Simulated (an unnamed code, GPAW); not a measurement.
# Te/Mo(110): simulated STM images, part 2 of 3

Aim: Tersoff-Hamann images of Te/Mo(110) at several biases.

GPAW 26.7.0 and the unnamed code; unnamed-code plane waves; slab in vacuum with a dipole correction, relaxation; PAW set soft_1 (the session's first sound run).

So far, upper work function (eV): step 2 (relaxation) 3.89.

## (3) The slab's potential

With the geometry fixed, the planar mean of the potential gives the vacuum level on each side.

This step: GPAW, PAW setups; slab in vacuum (GPAW 26.7.0).

run.py

```python
import json
import numpy as np
from ase import Atoms
from ase.dft.stm import STM
from gpaw import GPAW, PW

slab = Atoms(
    ['Mo', 'Mo', 'Mo', 'Mo', 'Mo', 'Mo', 'Mo', 'Mo', 'Mo', 'Mo', 'Mo', 'Mo', 'Mo', 'Mo', 'Mo', 'Mo', 'Te', 'Te'],
    positions=[
        [0.00000, 0.00000, 8.00000],
        [2.22739, 0.00000, 10.22739],
        [-0.00008, 0.00000, 12.41982],
        [2.22702, 0.00000, 14.75546],
        [2.22739, 1.57500, 8.00000],
        [4.45477, 1.57500, 10.22739],
        [2.22764, 1.57500, 12.51348],
        [4.45427, 1.57500, 14.60470],
        [2.22739, -1.57500, 8.00000],
        [4.45477, -1.57500, 10.22739],
        [2.22764, -1.57500, 12.51348],
        [4.45427, -1.57500, 14.60470],
        [4.45477, 0.00000, 8.00000],
        [6.68216, 0.00000, 10.22739],
        [4.45469, 0.00000, 12.41982],
        [6.68179, 0.00000, 14.75546],
        [4.45508, -0.00000, 16.82323],
        [8.90985, -0.00000, 16.82323]],
    cell=[[4.45477, -3.15, 0.0], [4.45477, 3.15, 0.0], [0.0, 0.0, 25.34792]],
    pbc=[True, True, False])

slab.calc = GPAW(mode=PW(400), xc='PBE', kpts={'size': (6, 6, 1), 'gamma': True},
                 occupations={'name': 'fermi-dirac', 'width': 0.1}, nbands='160%',
                 convergence={'density': 1e-05}, maxiter=200,
                 poissonsolver={'dipolelayer': 'xy'},
                 symmetry={'tolerance': 1e-3}, txt='slab.txt')
result = {}
energy = slab.get_potential_energy()
fermi = slab.calc.get_fermi_level()
v = slab.calc.get_electrostatic_potential().mean((0, 1)) - fermi
n = slab.calc.get_pseudo_density().mean((0, 1))
L = slab.cell[2, 2]
z = np.arange(len(v)) * L / len(v)
low, high = slab.positions[:, 2].min(), slab.positions[:, 2].max()
below, above = np.interp([low - 5.8, high + 5.8], z, v)
slopes = [np.interp(x, z, np.gradient(v, z)) for x in (low - 5.8, high + 5.8)]
eps = np.array([[slab.calc.get_eigenvalues(k, s) for k in range(len(slab.calc.get_ibz_k_points()))]
                for s in range(slab.calc.get_number_of_spins())]) - fermi
top, bottom = eps[eps < 0].max(), eps[eps > 0].min()
dipole = slab.get_dipole_moment()[2]
print(f'energy {energy:.4f} eV, Fermi level {fermi:.4f} eV, dipole {dipole:.5f} e A')
print(f'potential 5.8 A off the faces, from the Fermi level: lower {below:.4f} eV, upper {above:.4f} eV')
print(f'slope of the potential there: lower {slopes[0]:.5f}, upper {slopes[1]:.5f} eV/A')
print(f'nearest levels on the mesh: {top:.4f} and {bottom:.4f} eV')
print('magnetic moment', round(slab.get_magnetic_moment(), 3))
result.update(energy=energy, fermi=fermi, dipole=dipole, below=below, above=above, slopes=slopes, edges=[top, bottom],
              z=z.tolist(), v=v.tolist(), n=n.tolist(), positions=slab.positions.tolist(),
              forces=slab.get_forces(apply_constraint=False).tolist(), moments=slab.get_magnetic_moments().tolist())

# Images need the states of the whole zone, up to time reversal
slab.calc = slab.calc.fixed_density(symmetry={'point_group': False}, txt='states.txt', nbands='250%',
                                    convergence={'bands': 'CBM+1.8'})
stm = STM(slab)
result['stm'] = []
for bias in [-2.0, -1.0, 1.5]:
    height = high + 4.0
    current = stm.get_averaged_current(bias, height)
    x, y, h = stm.scan(bias, current)
    i, f = divmod(height / L * stm.ldos.shape[2], 1)
    I = abs((1 - f) * stm.ldos[:, :, int(i)] + f * stm.ldos[:, :, int(i) + 1])
    print(f'bias {bias} V: mean current at 4.0 A {current:.4e}, corrugation {np.ptp(h):.4f} A')
    result['stm'].append(dict(bias=bias, current=current, h=(h - high).tolist(), I=I.tolist()))
json.dump(result, open('result.json', 'w'))
```

The run is started by

```
$ OMP_NUM_THREADS=1 OPENBLAS_NUM_THREADS=1 python run.py
```

Log:

```text
energy -180.5836 eV, Fermi level 3.0344 eV, dipole 0.10984 e A
potential 5.8 A off the faces, from the Fermi level: lower 4.6217 eV, upper 3.9109 eV
slope of the potential there: lower -0.00018, upper 0.00014 eV/A
nearest levels on the mesh: -0.0131 and 0.0396 eV
magnetic moment 0.0
bias -2.0 V: mean current at 4.0 A 5.1901e-06, corrugation 0.3792 A
bias -1.0 V: mean current at 4.0 A 2.5679e-06, corrugation 0.3245 A
bias 1.5 V: mean current at 4.0 A 3.3293e-05, corrugation 0.0332 A
```

Numbers from this step:

- dipole along the normal: 0.1098 e·Å
- levels nearest the Fermi level on the mesh: -0.01311, 0.03956 eV from the Fermi level
- upper work function: 3.911 eV
- lower work function: 4.622 eV
- corrugation -2: 0.3792 Å
- corrugation -1: 0.3245 Å
- corrugation 1.5: 0.03317 Å

The electrostatic potential energy of an electron (without an applied field's), less the Fermi level, planar mean oscillates, so the rows of the table below give means over windows of 2.22 Å about each position, cut where the curve ends. Its maxima inside the range that stand out by 2 % of the span (Å: eV): 9.1: -2.11, 11.3: -2.22, 13.6: -2.44, 15.8: -2.19. Its minima: 8.0: -28.1, 10.2: -28.6, 12.5: -28.4, 14.7: -27.9, 16.8: -15.5.

Electrostatic potential energy of an electron (without an applied field's), less the Fermi level, planar mean against z; means over each step:

z (Å), electrostatic potential energy of an electron (without an applied field's), less the Fermi level, planar mean (eV) and a bar from the least value:
```
     1.11        4.6 ##############################
     3.33        4.6 ##############################
     5.55        4.1 #############################
     7.77      -12.8 #
     9.99      -13.6 
    12.21      -13.6 
    14.43      -13.6 
    16.65       -7.2 ###########
    18.87        3.3 ############################
    21.09        3.9 #############################
    23.31        3.9 #############################
```

The pseudo valence density, planar mean oscillates, so the rows of the table below give means over windows of 2.32 Å about each position, cut where the curve ends. Its maxima inside the range that stand out by 2 % of the span (Å: e/Å³): 8.0: 1.99, 10.1: 1.91, 12.5: 1.97, 14.8: 1.85, 17.3: 0.232. Its minima: 9.1: 0.321, 11.4: 0.317, 13.5: 0.331, 16.9: 0.0868.

The pseudo valence density, planar mean by z; means over each step:

z (Å), pseudo valence density, planar mean (e/Å³) and a bar:
```
     3.48       0.00 
     5.80       0.03 #
     8.12       0.85 #############################
    10.44       0.87 ##############################
    12.76       0.88 ##############################
    15.08       0.85 #############################
    17.40       0.14 #####
    19.72       0.00 
    22.04       0.00
```

Tip height over the top atom over a1 and a2. Sample bias -2 V, constant current at the mean current 4.0 Å over the top atom.

Ten even steps from '_' (3.77 Å) to '@' (4.15 Å):
```
@@@@@@@@%%%%##**++--::..__________..::--==**####%%@@@@
@@@@@@@@%%%%##**++==--::..________....::==++**##%%%%@@
@@@@@@@@%%%%####**++==--::....______..::--==++**##%%%%
%%%%%%%%%%%%####****++==--::::....__....::--==++**####
##%%%%%%%%%%######****++====--::::........::--==++**##
**##################******++==----::........::--==++**
++****####################**++++==--::........::--====
==++++****########%%%%%%####****++==--::........::::--
----==++****####%%%%%%%%%%%%####**++==--::..........::
::::--==++****##%%%%@@@@@@%%%%%%##**++==--::..____....
....::--==++**##%%%%@@@@@@@@@@%%%%##**++==--::..______
____..::--==**####%%@@@@@@@@@@@@%%%%##**++--::..______
______..::==++**##%%%%@@@@@@@@@@@@%%##**++==--::..____
______..::--==++**##%%@@@@@@@@@@@@%%%%##**++==::..____
________..::--++**##%%%%@@@@@@@@@@@@%%####**==--::..__
..______..::--==++**##%%%%@@@@@@@@@@%%%%##**++==--::..
::....____..::--==++**##%%%%%%@@@@@@%%%%##****++==--::
--::..........::--==++**####%%%%%%%%%%%%####****++==--
==--::::........::--==++****####%%%%%%########****++++
++====--::........::--==++++**####################****
****++==--::........::----==++******##################
####**++==--::........::::--====++****######%%%%%%%%%%
%%####**++==--::....__....::::--==++****####%%%%%%%%%%
@@%%%%##**++==--::..______....::--==++**####%%%%@@@@@@
@@@@%%%%##**++==::....________..::--==++**##%%%%@@@@@@
@@@@@@%%####**==--::..__________..::--++**##%%%%@@@@@@
@@@@@@@@%%##**++==--::..________..::--==++**##%%@@@@@@
```
Columns: a1 from 0 to 0.963; rows upwards: a2 from 0 to 0.963.

Local density of states summed over the bias window over a1 and a2. Sample bias -2 V, constant height 4.0 Å over the top atom.

Values in units of 1e-6 arbitrary, 12 rows by 16 columns, each cell a mean:
```
7.7 7.5 7.0 6.3 5.5 4.6 3.9 3.5 3.3 3.3 3.5 4.0 4.8 5.8 6.6 7.3
6.8 7.0 6.9 6.5 5.9 5.3 4.7 4.2 3.8 3.5 3.4 3.6 4.1 4.8 5.6 6.3
5.7 6.0 6.3 6.3 6.2 6.0 5.6 5.2 4.8 4.2 3.8 3.6 3.6 4.0 4.5 5.0
4.5 4.9 5.4 5.9 6.3 6.5 6.6 6.4 6.0 5.3 4.6 4.1 3.6 3.5 3.7 4.0
3.6 4.0 4.6 5.3 6.0 6.7 7.2 7.3 7.1 6.6 5.8 4.9 4.1 3.6 3.3 3.4
3.2 3.4 3.9 4.7 5.6 6.4 7.2 7.7 7.8 7.4 6.6 5.7 4.8 4.0 3.5 3.3
3.3 3.3 3.5 4.1 4.8 5.7 6.7 7.3 7.6 7.5 7.0 6.3 5.5 4.6 3.9 3.5
3.7 3.5 3.4 3.6 4.1 4.8 5.6 6.4 6.8 7.0 6.9 6.5 5.9 5.3 4.7 4.2
4.8 4.3 3.8 3.6 3.6 3.9 4.5 5.1 5.6 6.0 6.2 6.3 6.3 6.0 5.7 5.3
6.0 5.4 4.7 4.0 3.7 3.5 3.7 4.0 4.4 4.9 5.4 5.9 6.3 6.5 6.6 6.4
7.1 6.5 5.8 4.8 4.1 3.6 3.3 3.4 3.6 4.0 4.6 5.3 6.0 6.7 7.2 7.3
7.8 7.4 6.7 5.7 4.8 4.0 3.5 3.2 3.2 3.4 3.9 4.7 5.6 6.5 7.2 7.7
```
Columns: a1 from 0 to 0.963; rows upwards: a2 from 0 to 0.963.

Tip height over the top atom over a1 and a2. Sample bias -1 V, constant current at the mean current 4.0 Å over the top atom.

Ten even steps from '_' (3.79 Å) to '@' (4.12 Å):
```
@@@@@@@@@@%%##**++==::..__________..::--++**##%%%%@@@@
@@@@@@@@@@%%%%##**++==::..________....::==++**##%%%%@@
@@@@@@@@@@@@%%####**++==::....______..::--==++**##%%%%
%%@@@@@@@@@@%%%%##****++==--::....__....::--==++**##%%
##%%%%@@@@@@%%%%####****++==--::::........::--==++**##
####%%%%%%%%%%%%%%%%####**++==----::........::--==++**
****####%%%%%%%%%%%%%%%%##****++==--::........::--==++
==++**######%%%%%%%%%%%%%%####**++==--::........::::--
--==++****##%%%%%%@@@@@@%%%%%%##**++==--::..........::
::::==++****##%%%%@@@@@@@@@@%%%%##**++==--::..____....
....::==++**##%%%%@@@@@@@@@@@@%%%%##**++==--::..______
____..::==++**##%%%%@@@@@@@@@@@@%%%%##**++--::..______
______..--==++**##%%@@@@@@@@@@@@@@%%%%##**==--::..____
______..::--==**##%%%%@@@@@@@@@@@@@@%%##**++==--..____
________..::--++**##%%%%@@@@@@@@@@@@%%%%##**++==::..__
..______..::--==++**##%%%%@@@@@@@@@@@@%%%%##**++==::..
::....____..::--==++**##%%%%@@@@@@@@@@%%%%##****++==::
--::..........::--==++**##%%%%%%@@@@@@%%%%%%##****++==
==--::::........::--==++**####%%%%%%%%%%%%%%######**++
**++==--::........::--==++****##%%%%%%%%%%%%%%%%####**
##**++==--::........::----==++**####%%%%%%%%%%%%%%%%##
####**++==--::........::::--==++****####%%%%@@@@@@%%%%
%%%%##**++==--::....__....::--==++****##%%%%@@@@@@@@@@
@@%%%%##**++==--::..______....::==++**####%%@@@@@@@@@@
@@@@%%%%##**++==::....________..::==++**##%%%%@@@@@@@@
@@@@@@%%%%##**++--::..__________..::==++**##%%@@@@@@@@
@@@@@@@@%%####**==--::..________..::--==**####%%@@@@@@
```
Columns: a1 from 0 to 0.963; rows upwards: a2 from 0 to 0.963.

Local density of states summed over the bias window over a1 and a2. Sample bias -1 V, constant height 4.0 Å over the top atom.

Values in units of 1e-6 arbitrary, 12 rows by 16 columns, each cell a mean:
```
3.5 3.5 3.3 3.1 2.7 2.4 2.1 1.8 1.7 1.7 1.8 2.1 2.4 2.8 3.1 3.4
3.2 3.3 3.4 3.2 3.0 2.7 2.4 2.2 2.0 1.8 1.8 1.9 2.0 2.4 2.7 3.0
2.8 3.0 3.1 3.2 3.2 3.1 2.9 2.6 2.4 2.1 1.9 1.8 1.9 2.0 2.2 2.5
2.3 2.5 2.8 3.0 3.2 3.3 3.2 3.1 2.9 2.6 2.3 2.0 1.9 1.8 1.9 2.1
1.9 2.1 2.4 2.7 3.0 3.3 3.4 3.4 3.3 3.1 2.8 2.4 2.1 1.9 1.7 1.8
1.7 1.8 2.0 2.4 2.7 3.1 3.4 3.5 3.6 3.4 3.1 2.8 2.4 2.1 1.8 1.7
1.7 1.7 1.8 2.1 2.4 2.7 3.1 3.4 3.5 3.5 3.3 3.1 2.7 2.4 2.1 1.8
1.9 1.8 1.8 1.9 2.1 2.3 2.7 3.0 3.2 3.3 3.4 3.2 3.0 2.7 2.4 2.2
2.4 2.1 2.0 1.8 1.9 2.0 2.2 2.5 2.7 3.0 3.1 3.2 3.2 3.1 2.9 2.7
2.9 2.6 2.3 2.0 1.9 1.8 1.9 2.1 2.3 2.5 2.8 3.0 3.2 3.3 3.2 3.1
3.3 3.1 2.8 2.4 2.1 1.9 1.7 1.8 1.9 2.1 2.4 2.7 3.0 3.3 3.4 3.4
3.6 3.4 3.2 2.7 2.4 2.1 1.8 1.7 1.7 1.8 2.0 2.4 2.7 3.1 3.4 3.6
```
Columns: a1 from 0 to 0.963; rows upwards: a2 from 0 to 0.963.

Tip height over the top atom over a1 and a2. Sample bias 1.5 V, constant current at the mean current 4.0 Å over the top atom.

Values in Å, 12 rows by 16 columns, each cell a mean:
```
3.995 3.999 4.003 4.006 4.007 4.007 3.998 3.990 3.989 3.988 3.991 3.994 3.997 3.999 3.996 3.993
4.001 4.004 4.009 4.013 4.016 4.015 4.010 4.001 3.994 3.990 3.988 3.989 3.991 3.992 3.997 3.998
4.004 4.008 4.014 4.018 4.019 4.018 4.013 4.006 4.000 3.994 3.990 3.988 3.988 3.990 3.994 3.998
4.002 4.009 4.015 4.018 4.017 4.015 4.009 4.005 4.002 3.997 3.992 3.990 3.988 3.987 3.990 3.994
3.992 3.999 4.009 4.012 4.011 4.008 4.004 4.000 3.996 3.996 3.997 3.994 3.993 3.990 3.988 3.989
3.989 3.990 3.997 4.003 4.004 4.004 3.999 3.994 3.992 3.994 3.999 4.001 3.999 3.996 3.991 3.989
3.989 3.988 3.991 3.995 3.997 3.999 3.996 3.993 3.994 3.998 4.003 4.006 4.008 4.006 3.998 3.990
3.993 3.990 3.988 3.989 3.991 3.992 3.997 3.998 4.001 4.004 4.009 4.013 4.015 4.014 4.010 4.002
4.000 3.994 3.990 3.987 3.988 3.990 3.993 3.999 4.004 4.008 4.014 4.017 4.019 4.018 4.013 4.006
4.001 3.997 3.992 3.990 3.988 3.987 3.991 3.995 4.001 4.009 4.015 4.018 4.018 4.014 4.009 4.005
3.996 3.996 3.997 3.994 3.993 3.990 3.988 3.990 3.992 3.999 4.009 4.013 4.012 4.008 4.004 4.000
3.992 3.993 3.998 4.001 3.999 3.996 3.990 3.989 3.989 3.990 3.997 4.004 4.005 4.004 3.999 3.995
```
Columns: a1 from 0 to 0.963; rows upwards: a2 from 0 to 0.963.

Local density of states summed over the bias window over a1 and a2. Sample bias 1.5 V, constant height 4.0 Å over the top atom.

Ten even steps from '_' (3.25 × 1e-5 arbitrary) to '@' (3.48 × 1e-5 arbitrary):
```
....::--==++++++++==::____________..::::--------::....
::::--====++++******==::____________....::::----::....
::--==++++**########**==::....________......::::--::::
======++**##%%%%%%%%##**==::....__________..__..::----
==++++**##%%@@@@@@@@%%##++==::....______________::----
==++++##%%@@@@@@@@@@%%**++==--::..____________....::--
==++**##@@@@@@@@@@@@%%**++==--::::..____________..::--
--++**##%%@@@@@@@@%%##**++++==--::..____________....::
::==**##%%@@@@@@%%##**++====----::..______________..::
..::==**##%%%%%%##****====--::::--::......__________..
____::==**####****++++==--::....::--::::::....________
______::==++++++++====--::........::----::::....______
______..::======++==--::..........::--==----::....____
______....::----====--::........::--==++======::..____
________....::::----::........::--====++++++++==::____
__________....::::::--::..::::--====++******##**==::__
....________........::--::----==++****##%%%%%%##**==::
::....______________..::--======++**##%%@@@@@@%%##**==
--::....____________..::--==++++**##%%@@@@@@@@%%##**++
==::::..____________..::::--==++**%%@@@@@@@@@@%%##**++
==--::..____________....::--==++##%%@@@@@@@@@@%%##++++
==--::::______________....::==++##%%@@@@@@@@%%##**++++
------::..______________....::==**##%%%%@@%%##**++====
::::::--::::......________....::==**########**++++==--
......::--::::::....____________::==******++++====--::
......::------::::....____________::==++++++++==--::..
......::--======--::..____________..::--========::::..
```
Columns: a1 from 0 to 0.963; rows upwards: a2 from 0 to 0.963.

(Continued in part 3 of 3.)

[Logs are printed without paths, hosts, clocks, repeated set-up lines and the standing remarks that a program may print on its own settings, such as how far it seeks lower states.]

[Hosts, paths, dates, database ids (printed as entryN), source tags and the programs' standing remarks are cut or masked in the printed files.]
